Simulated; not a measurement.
# How strongly the parts of twisted h-SiC/h-AlN monolayer on bilayer, 27.80° (78 atoms) bind, part 2 of 3

Aim: the interaction energy between the two parts of twisted h-SiC/h-AlN monolayer on bilayer, 27.80° (78 atoms) and its distance dependence.

Kohn-Sham DFT, LDA, PAW (set soft_2), plane waves.

So far. Step 2 (Single point at the start): The r.m.s. force at the start is 0.31 eV/Å. Step 3 (Relaxation): The relaxation converged after 5 steps, 0.342 eV below its start, with a largest force component of 0.037 eV/Å.

### Step 4. Single point at the relaxed geometry

The electronic structure is read at the final geometry, in a run of its own.

input.yaml

```yaml
crystal:
  lattice:
    - [11.2313, 0.0, 0.0]
    - [-5.61565, 9.72659, 0.0]
    - [0.0, 0.0, 18.58]
  atoms:
    - { symbol: Si, position: [0.12832, 0.17922, 0.32458] }
    - { symbol: C, position: [0.17976, 0.05123, 0.32372] }
    - { symbol: Si, position: [0.20562, 0.48717, 0.32457] }
    - { symbol: C, position: [0.25673, 0.35874, 0.32436] }
    - { symbol: Si, position: [0.28231, 0.79441, 0.32458] }
    - { symbol: C, position: [0.33361, 0.66645, 0.3229] }
    [... 66 atom lines left out ...]
    - { symbol: Al, position: [0.20402, 0.71751, 0.6737] }
    - { symbol: "N", position: [0.25629, 0.89701, 0.67881] }
    - { symbol: Al, position: [0.97317, 0.41008, 0.67613] }
    - { symbol: "N", position: [0.02468, 0.58963, 0.67588] }
    - { symbol: Al, position: [0.89756, 0.64192, 0.67179] }
    - { symbol: "N", position: [0.94775, 0.82121, 0.67362] }
kpoints:
  mp_grid: { grid: [3, 3, 1] }
hamiltonian:
  xc: lda
scf:
  occupations: { method: fixed }
output:
  forces: true
  populations: true
  dos:
    method: { smearing: { sigma: 0.1 } }
    de: 0.1
    projected:
      site_lists:
        Al: [Al]
        C: [C]
        "N": ["N"]
        Si: [Si]
        layer_1: [0, 1, 2, 3, 4, 5, 6, 7, 8, 9, 10, 11, 12, 13, 14, 15, 16, 17, 18, 19, 20, 21, 22, 23, 24, 25]
        layer_2: [26, 27, 28, 29, 30, 31, 32, 33, 34, 35, 36, 37, 38, 39, 40, 41, 42, 43, 44, 45, 46, 47, 48, 49, 50, 51]
        layer_3: [52, 53, 54, 55, 56, 57, 58, 59, 60, 61, 62, 63, 64, 65, 66, 67, 68, 69, 70, 71, 72, 73, 74, 75, 76, 77]
  eigenvalues: true
  write_density: true
  write_potential: true
  volumetric_format: npy
```

Command:

```
$ dft run input.yaml --threads 4 --pin off --max-ram 15872MiB --backend cpu --events-out ev --progress --plain --runs-dir out
```

Numbers of over 12 decimals in the logs are rounded to 6 here.

The program printed:

```text
[...]
Crystal: 78 atoms, lattice volume = 2029.721 Å³
Basis set: ecut = 420 eV, 39681 PW (Γ)
Bands: 234, of which v1, the nominal top of the filled ones, is band 156 counted from 1 (155 counted from 0)
Symmetry: 1 space group operations
[...]
k-points: 5 of 9 (time reversal used)
[...]
SCF iter   1: F=—  HF=-33677.822517 eV  |F-HF|=—  |Δ(HF+E_count)|=         —  Δρ=4.97e-3  dr2=6.48e-1  ethr=1.77e-3  ⟨swp⟩=5.8  Hψ=5232  notcnv=0  defer=371
[...]
SCF iter   9: F=-33677.648901 eV  HF=-33677.648901 eV  |F-HF|=2.73e-9  |Δ(HF+E_count)|=   1.29e-8  Δρ=1.02e-6  dr2=2.38e-8  ethr=3.21e-11  ⟨swp⟩=33.2  Hψ=14620  notcnv=0
SCF 1 converged in 9 iterations: F = -33677.648901 eV  dr2 = 2.38e-8
[...]
WARN: The output density's exchange-correlation potential varies sharply where the density is thin. Do not read a vacuum level from v_tot or v_xc, or from such a field of the output density. On a cell that repeats whose density bears no net charge and no dipole along the vacuum's axis use v_es (v_loc + v_h of the components); [...]
SCF converged after 9 iterations
Free energy (F): -33677.648901 eV
[...]
Internal energy: -33677.648901 eV  (E = F + TS)
E sigma→0 (E₀):  -33677.648901 eV
Fermi energy:    0.367625 eV
[...]
--- Forces (eV/Å), atoms counted from 1 ---
  atom   1  Si    -0.00120099    -0.00757652    -0.00470039
  atom   2  C      0.00478573     0.00303517    -0.00025734
  atom   3  Si    -0.00228030     0.00563908    -0.00712594
  atom   4  C      0.00488026    -0.00004240    -0.00084881
  atom   5  Si     0.00037637     0.00164148    -0.00364763
  atom   6  C      0.00344081    -0.00321445     0.00086789
  atom   7  Si    -0.00338880    -0.00183326    -0.00577273
  atom   8  C      0.00125390    -0.00007496    -0.00219873
  atom   9  Si    -0.00550983    -0.00093084    -0.00083959
  atom  10  C      0.00021951     0.00630218    -0.00001175
  atom  11  Si    -0.01085634    -0.00001792    -0.00678496
  atom  12  C     -0.00070693    -0.00485087     0.00290691
  atom  13  Si    -0.00277298    -0.00403488    -0.00357063
  atom  14  C     -0.00221402    -0.00363182     0.00808557
[...]
atom  77  Al     0.00279245     0.00577420    -0.01655909
  atom  78  N      0.00963444    -0.00598189     0.01246879
  max |Σ_I F_I| component: 1.33e-3 eV/Å
--- Band table (eV; the first three rows and the last of 5) ---
[...]
--- Löwdin populations: 78 sites ---
  site symbol       q [e]
     0     Si      2.9138
     1      C      4.9636
     2     Si      2.9129
[...]
77      N      6.0537
  spilling = 0.011194 (of n_electrons = 312.000000)
```

Run time: 3.4 min. Hardware: 4 threads of Arm Neoverse V1, shared host; peak memory 8.3 GiB; 14 min of CPU time.

The program notes that the exchange-correlation potential is rough where the density is thin.

Read from the output:

- free energy: -33677.6489 eV
- free energy per atom: -431.7647 eV/atom
- SCF cycles: 9
- r.m.s. force component: 0.00722 eV/Å
- longest force: 0.03757 eV/Å
- Fermi energy: 0.3676 eV
- gap (highest filled to lowest empty level): 1.791 eV
- spilling of the projection: 0.01119

Löwdin charges by element (they lack the spilled electrons, 0.045 e an atom on average):

```
element  coordination  atoms  mean charge (e)  spread   least    most
     Al           all     13             1.12  0.0017    1.11    1.12
      C           all     26           -0.967  0.0046  -0.975  -0.963
      N           all     13            -1.05  0.0015   -1.06   -1.05
     Si           all     26             1.07  0.0166    1.05    1.09
```

By region:

```
 region  atoms  mean length of the force (eV/Å)
layer 1     26                            0.007
layer 2     26                            0.012
layer 3     26                            0.014
```

Density of states as counts of states in windows of 1 eV (from the Fermi level), total and the larger projections:

```
from (eV)  to (eV)  total  layer 1   C p  layer 2  layer 3  Si p   N p
      -14      -13   16.0      5.4   0.3      2.8      7.6   1.0   0.1
      -13      -12   30.3      6.1   0.7      5.9     18.2   2.5   0.1
      -12      -11   15.7      8.3   1.0      7.1      0.1   4.3   0.0
      -11      -10   15.3      5.7   0.5      9.5      0.0   5.0   0.0
      -10       -9    0.4      0.0   0.0      0.4      0.0   0.1   0.0
       -9       -8    1.8      1.6   0.9      0.1      0.0   0.3   0.0
       -8       -7   18.2      9.5   9.2      8.6      0.0   2.2   0.0
       -7       -6   10.3      4.8   5.1      5.4      0.0   1.7   0.0
       -6       -5   14.5      6.3   6.8      6.2      1.9   3.3   1.3
       -5       -4   36.2     10.9  11.9     10.4     14.6   7.1   9.8
       -4       -3   38.1     16.3  17.6     12.0      9.4   9.3   6.5
       -3       -2   39.6     13.1  18.2     13.7     12.4   8.1   9.3
       -2       -1   47.3      9.4  15.3     11.4     25.8   5.3  21.4
       -1        0   26.4      4.6  11.0      8.5     12.5   2.1  11.4
        0        1    1.6      0.1   1.0      0.9      0.5   0.1   0.5
        1        2    2.7      2.0   0.4      0.5      0.1   2.0   0.0
        2        3   17.7      8.6   2.5      6.2      1.4  11.5   0.3
        3        4   25.5     10.4   4.0      8.1      2.5   8.8   0.4
        4        5   32.8     10.1   5.2     10.1      5.8   6.9   0.9
```

With fixed occupations the program's Fermi level is the highest filled level; weight inside the gap is the broadening of levels at its edges.

The levels nearest the highest filled one (over half full), pooled over k-points and spins:

```
level less the highest filled one (eV)  occupation
                                -0.127           2
                               -0.0515           2
                                -0.028           2
                               -0.0011           2
                               -9.0e-4           2
                                     0           2
                                  1.79           0
                                  1.82           0
                                  1.82           0
                                  1.83           0
                                  1.95           0
                                  1.97           0
```

Planar average of the electrostatic potential energy along the normal, with the Fermi level as zero, after a running mean with a triangular window 4 Å wide at its base:

```
height (Å)  potential energy (eV)
       0.0                   5.21
       0.6                   5.18
       1.0                   5.15
       1.6                   5.12
       2.1                   5.09
       2.7                   5.02
       3.1                   4.88
       3.7                   4.14
       4.2                   2.49
       4.8                  -1.13
       5.2                  -4.09
       5.8                  -7.05
       6.4                  -6.72
       6.8                  -4.81
       7.4                  -3.01
       7.9                  -3.05
       8.5                  -4.90
       8.9                  -6.63
       9.5                  -6.48
      10.0                  -4.45
      10.6                  -1.67
      11.0                  -0.64
      11.6                  -1.24
      12.0                  -2.56
      12.6                  -3.24
      13.2                  -1.60
      13.7                   0.43
      14.3                   3.07
      14.7                   4.44
      15.3                   5.18
      15.8                   5.30
      16.4                   5.31
      16.8                   5.30
      17.4                   5.27
      17.8                   5.25
      18.4                   5.22
```

Electrostatic potential energy in the ca plane at fractional y = 0.051, with atoms of C and Si and N within 0.2 Å of it. With pseudopotentials it is smooth inside the atoms' cores, unlike the true potential.

Values in eV, 13 rows by 16 columns, each cell a mean:
```
  6   5   5   5   3  -1   4  -5  -6   5   0   2   6   6   6   6
  6   5   5   5   1  -5   3  -5  -6   5 -19  -9   6   6   6   6
  6   5   5   5   3   1   4  -6  -8   5  -8  -2   6   6   6   6
  6   5   5   5   3   1   5  -8 -10   3 -13  -8   5   6   6   6
  6   5   5   5  -8 -22   1   3   3   5  -5  -1   6   6   6   6
  6   5   5   5  -9 -24   1   3   3   5   1   3   6   6   6   6
  6   5   5   5   2  -3   4  -4  -4   3 -10  -8   4   6   6   6
  6   5   5   5   0  -8   3  -6  -5   3 -11  -9   4   6   6   6
  6   5   5   5  -9 -25   1   2   3   5   1   2   5   6   6   6
  6   5   5   5  -1 -12   3  -5  -6   4   3   4   6   6   6   6
  6   5   5   6  -6 -24   3 -21 -23   3  -2   1   5   6   6   6
  6   5   5   5   2  -6   4  -8  -9   5   1   3   6   6   6   6
  6   5   5   5   3   1   5  -7  -8   5   3   4   5   6   6   6
```
Columns run along c (18.6 Å; values clipped at the 3rd and 97th percentile), rows up along a (11.2 Å). Atoms in or near the plane, at fractional coordinates: C at (0.32, 0.18), Si at (0.50, 0.18), N at (0.67, 0.87).

Valence density in the ca plane at fractional y = 0.051, with atoms of C and Si and N within 0.2 Å of it. It is the smooth field of the valence electrons, not physical close to the nuclei.

Ten steps, logarithmic in the rise over the least value, from '0' (0.0 e/Å³) to '9' (3.2 e/Å³), each cell a mean:
```
00000000001235553224677642224554210000000000
00000000001246764323566532246876310000000000
00000000001356765323455432258997420000000000
00000000001245654223466532258997420000000000
00000000000123432223677642246775310000000000
00000000000122322124688752234444210000000000
00000000000123332124678642223333210000000000
00000000001234443223466532234554210000000000
00000000001244444222333321235665310000000000
00000000001244344322233211235775310000000000
00000000001245554222344321135664310000000000
00000000001245654223566532124444210000000000
00000000001246664224566542223223210000000000
00000000001246764323566532223223210000000000
00000000001246764322444321123333210000000000
00000000001245554322333321123332210000000000
00000000001245554222344321112222100000000000
00000000001246764323455431112332100000000000
00000000001357875323444432224543210000000000
00000000001368886323433432235665310000000000
00000000001357875323555542246775310000000000
00000000001245654223566542235664210000000000
00000000000123432224677642123443210000000000
00000000000123432224678642122332100000000000
```
Columns run along c (18.6 Å), rows up along a (11.2 Å). Atoms in or near the plane, at fractional coordinates: C at (0.32, 0.18), Si at (0.50, 0.18), N at (0.67, 0.87).

Filled and empty levels are parted by 1.79 eV (on the run's k-points); a semilocal functional tends to put such gaps too low. Mean Löwdin charges: Al +1.12, C -0.97, N -1.05, Si +1.07 e (they miss 1.1 % of the electrons, so they add up to more than the cell's charge). The potential slopes across the vacuum by 0.053 eV/Å: the slab bears a dipole, and with periodic images along the normal there is no flat vacuum level to read.

### Step 5. The lower part alone

The lower part (layer 1 and layer 2) is solved alone, atoms held, in the same cell.

input.yaml

```yaml
crystal:
  lattice:
    - [11.2313, 0.0, 0.0]
    - [-5.61565, 9.72659, 0.0]
    - [0.0, 0.0, 18.58]
  atoms:
    - { symbol: Si, position: [0.12832, 0.17922, 0.32458] }
    - { symbol: C, position: [0.17976, 0.05123, 0.32372] }
    - { symbol: Si, position: [0.20562, 0.48717, 0.32457] }
    - { symbol: C, position: [0.25673, 0.35874, 0.32436] }
    - { symbol: Si, position: [0.28231, 0.79441, 0.32458] }
    - { symbol: C, position: [0.33361, 0.66645, 0.3229] }
    [... 40 atom lines left out ...]
    - { symbol: Si, position: [0.0259, 0.43607, 0.49383] }
    - { symbol: C, position: [0.07651, 0.30679, 0.49484] }
    - { symbol: Si, position: [0.10239, 0.74339, 0.49449] }
    - { symbol: C, position: [0.15408, 0.61567, 0.49646] }
    - { symbol: Si, position: [0.17933, 0.05176, 0.49608] }
    - { symbol: C, position: [0.23028, 0.92335, 0.49485] }
kpoints:
  mp_grid: { grid: [3, 3, 1] }
hamiltonian:
  xc: lda
scf:
  occupations: { method: fermi_dirac, width: 0.05 }
output:
  forces: true
  eigenvalues: true
  write_density: true
  write_potential: true
  volumetric_format: npy
```

The program printed:

```text
[...]
Crystal: 52 atoms, lattice volume = 2029.721 Å³
Basis set: ecut = 420 eV, 39681 PW (Γ)
Bands: 156, of which v1, the nominal top of the filled ones, is band 104 counted from 1 (103 counted from 0)
Symmetry: 1 space group operations
[...]
k-points: 5 of 9 (time reversal used)
[...]
SCF iter   1: F=—  HF=-22125.000072 eV  |F-HF|=—  |Δ(HF+E_count)|=         —  Δρ=3.74e-3  dr2=5.72e-1  ethr=1.77e-3  ⟨swp⟩=8.6  Hψ=4621  notcnv=0  defer=90
[...]
SCF iter   8: F=—  HF=-22124.861393 eV  |F-HF|=—  |Δ(HF+E_count)|=   2.68e-7  Δρ=2.27e-6  dr2=2.12e-7  ethr=4.81e-11  ⟨swp⟩=30.6  Hψ=9320  notcnv=0
SCF iter   9: F=-22124.861393 eV  HF=-22124.861393 eV  |F-HF|=8.43e-9  |Δ(HF+E_count)|=   5.14e-9  Δρ=6.93e-7  dr2=2.22e-8  ethr=4.81e-11  ⟨swp⟩=9.8  Hψ=4933  notcnv=0
SCF 1 converged in 9 iterations: F = -22124.861393 eV  dr2 = 2.22e-8
[...]
SCF converged after 9 iterations
Free energy (F): -22124.861393 eV
[...]
Internal energy: -22124.861393 eV  (E = F + TS)
E sigma→0 (E₀):  -22124.861393 eV
Entropy (-TS):   -0.000000 eV (-0.000 meV/atom)
Fermi energy:    -0.397068 eV
[...]
Σ components = -22124.861393   (vs F -22124.861393, Δ=0.00e0)
--- Forces (eV/Å), atoms counted from 1 ---
  atom   1  Si    -0.00567217    -0.00117712    -0.00394151
  atom   2  C      0.00859560    -0.01789147    -0.00287590
  atom   3  Si     0.00304904     0.00437149    -0.00403565
  atom   4  C      0.00158478     0.00348555    -0.00589544
[...]
atom  52  C      0.12570928    -0.04824190     0.12289898
  max |Σ_I F_I| component: 5.71e-3 eV/Å
--- Band table (eV; the first three rows and the last of 5) ---
[...]
```

Run time: 2 min. Hardware: 4 threads; peak memory 5.6 GiB; 7.9 min of CPU time.

### Step 6. The upper part alone

The upper part (layer 3) is solved alone in the same way (parts and shifted cells take a small Fermi–Dirac smearing, in case cut bonds close the gap).

input.yaml, the sections that differ from step 5:

```yaml
crystal:
  lattice:
    - [11.2313, 0.0, 0.0]
    - [-5.61565, 9.72659, 0.0]
    - [0.0, 0.0, 18.58]
  atoms:
    - { symbol: Al, position: [0.74314, 0.10198, 0.67187] }
    - { symbol: "N", position: [0.79345, 0.28094, 0.6747] }
    - { symbol: Al, position: [0.66609, 0.33338, 0.67446] }
    - { symbol: "N", position: [0.71859, 0.5132, 0.67446] }
    - { symbol: Al, position: [0.43561, 0.0263, 0.67603] }
    - { symbol: "N", position: [0.48628, 0.20603, 0.6742] }
    [... 14 atom lines left out ...]
    - { symbol: Al, position: [0.20402, 0.71751, 0.6737] }
    - { symbol: "N", position: [0.25629, 0.89701, 0.67881] }
    - { symbol: Al, position: [0.97317, 0.41008, 0.67613] }
    - { symbol: "N", position: [0.02468, 0.58963, 0.67588] }
    - { symbol: Al, position: [0.89756, 0.64192, 0.67179] }
    - { symbol: "N", position: [0.94775, 0.82121, 0.67362] }
# kpoints, hamiltonian, scf, output: as in step 5
```

The program printed:

```text
[...]
Crystal: 26 atoms, lattice volume = 2029.721 Å³
Basis set: ecut = 420 eV, 39681 PW (Γ)
Bands: 78, of which v1, the nominal top of the filled ones, is band 52 counted from 1 (51 counted from 0)
Symmetry: 1 space group operations
[...]
k-points: 5 of 9 (time reversal used)
[...]
SCF iter   1: F=—  HF=-11551.254233 eV  |F-HF|=—  |Δ(HF+E_count)|=         —  Δρ=3.34e-3  dr2=2.95e-1  ethr=1.77e-3  ⟨swp⟩=12.0  Hψ=2691  notcnv=0  defer=20
[...]
SCF iter   7: F=—  HF=-11551.200226 eV  |F-HF|=—  |Δ(HF+E_count)|=   2.53e-7  Δρ=2.81e-6  dr2=1.08e-7  ethr=3.33e-9  ⟨swp⟩=2.0  Hψ=476  notcnv=0  defer=102
SCF iter   8: F=-11551.200226 eV  HF=-11551.200226 eV  |F-HF|=5.07e-9  |Δ(HF+E_count)|=   8.13e-8  Δρ=4.59e-7  dr2=5.22e-9  ethr=9.62e-11  ⟨swp⟩=53.8  Hψ=4846  notcnv=0
SCF 1 converged in 8 iterations: F = -11551.200226 eV  dr2 = 5.22e-9
[...]
SCF converged after 8 iterations
Free energy (F): -11551.200226 eV
[...]
Internal energy: -11551.200226 eV  (E = F + TS)
E sigma→0 (E₀):  -11551.200226 eV
Fermi energy:    -2.468436 eV
[...]
Σ components = -11551.200226   (vs F -11551.200226, Δ=0.00e0)
--- Forces (eV/Å), atoms counted from 1 ---
  atom   1  Al     0.02179432     0.05130452     0.33040888
  atom   2  N      0.06919406     0.15213781    -0.09845802
  atom   3  Al    -0.00085317     0.00103522    -0.00644358
  atom   4  N     -0.16957010    -0.01096290    -0.09351479
[...]
atom  26  N      0.12275257    -0.09624616    -0.08024827
  max |Σ_I F_I| component: 3.52e-3 eV/Å
--- Band table (eV; the first three rows and the last of 5) ---
[...]
```

Wall time 46 s (4 threads); peak memory 3.1 GiB.

The whole (-33677.649 eV) less the lower (-22124.861 eV) and the upper part (-11551.200 eV) leaves -1.587 eV.

### Step 7. Upper part moved by +0.3 Å

Moving the upper part rigidly maps the well in which it sits.

input.yaml

```yaml
crystal:
  lattice:
    - [11.2313, 0.0, 0.0]
    - [-5.61565, 9.72659, 0.0]
    - [0.0, 0.0, 18.58]
  atoms:
    - { symbol: Si, position: [0.12832, 0.17922, 0.32458] }
    - { symbol: C, position: [0.17976, 0.05123, 0.32372] }
    - { symbol: Si, position: [0.20562, 0.48717, 0.32457] }
    - { symbol: C, position: [0.25673, 0.35874, 0.32436] }
    - { symbol: Si, position: [0.28231, 0.79441, 0.32458] }
    - { symbol: C, position: [0.33361, 0.66645, 0.3229] }
    [... 66 atom lines left out ...]
    - { symbol: Al, position: [0.20402, 0.71751, 0.68985] }
    - { symbol: "N", position: [0.25629, 0.89701, 0.69496] }
    - { symbol: Al, position: [0.97317, 0.41008, 0.69228] }
    - { symbol: "N", position: [0.02468, 0.58963, 0.69203] }
    - { symbol: Al, position: [0.89756, 0.64192, 0.68794] }
    - { symbol: "N", position: [0.94775, 0.82121, 0.68977] }
kpoints:
  mp_grid: { grid: [3, 3, 1] }
hamiltonian:
  xc: lda
scf:
  occupations: { method: fermi_dirac, width: 0.05 }
output:
  forces: true
  eigenvalues: true
```

The program printed:

```text
[...]
Crystal: 78 atoms, lattice volume = 2029.721 Å³
Basis set: ecut = 420 eV, 39681 PW (Γ)
Bands: 234, of which v1, the nominal top of the filled ones, is band 156 counted from 1 (155 counted from 0)
Symmetry: 1 space group operations
[...]
k-points: 5 of 9 (time reversal used)
[...]
SCF iter   1: F=—  HF=-33677.634937 eV  |F-HF|=—  |Δ(HF+E_count)|=         —  Δρ=4.82e-3  dr2=6.24e-1  ethr=1.77e-3  ⟨swp⟩=9.2  Hψ=6867  notcnv=0  defer=212
[...]
SCF iter   9: F=-33677.472189 eV  HF=-33677.472189 eV  |F-HF|=3.04e-9  |Δ(HF+E_count)|=   6.72e-8  Δρ=9.63e-7  dr2=1.63e-8  ethr=3.21e-11  ⟨swp⟩=13.2  Hψ=4946  notcnv=0
SCF 1 converged in 9 iterations: F = -33677.472189 eV  dr2 = 1.63e-8
[...]
SCF converged after 9 iterations
Free energy (F): -33677.472189 eV
[...]
Internal energy: -33677.472189 eV  (E = F + TS)
E sigma→0 (E₀):  -33677.472189 eV
Entropy (-TS):   -0.000000 eV (-0.000 meV/atom)
Fermi energy:    1.225497 eV
[...]
Σ components = -33677.472189   (vs F -33677.472189, Δ=0.00e0)
--- Forces (eV/Å), atoms counted from 1 ---
  atom   1  Si    -0.00350261    -0.00432072    -0.00703354
  atom   2  C      0.00675616    -0.00724330     0.00174370
  atom   3  Si    -0.00050777     0.00531240    -0.00773164
  atom   4  C      0.00309522     0.00062419    -0.00000098
[...]
atom  78  N      0.06552101    -0.04935491    -0.02697057
  max |Σ_I F_I| component: 1.61e-3 eV/Å
--- Band table (eV; the first three rows and the last of 5) ---
[...]
```

It took 100 s on 4 threads; peak memory 7.7 GiB; 6.6 min of CPU time.

Upper part moved by +0.3 Å: the energy stands 0.177 eV above that of the reference.

[end of part 2 of 3]

[Logs are printed without paths, hosts, clocks, repeated set-up lines and the standing remarks that a program may print on its own settings, such as how far it seeks lower states.]

[Hosts, paths, dates, database ids (printed as entryN), source tags and the programs' standing remarks are cut or masked in the printed files.]
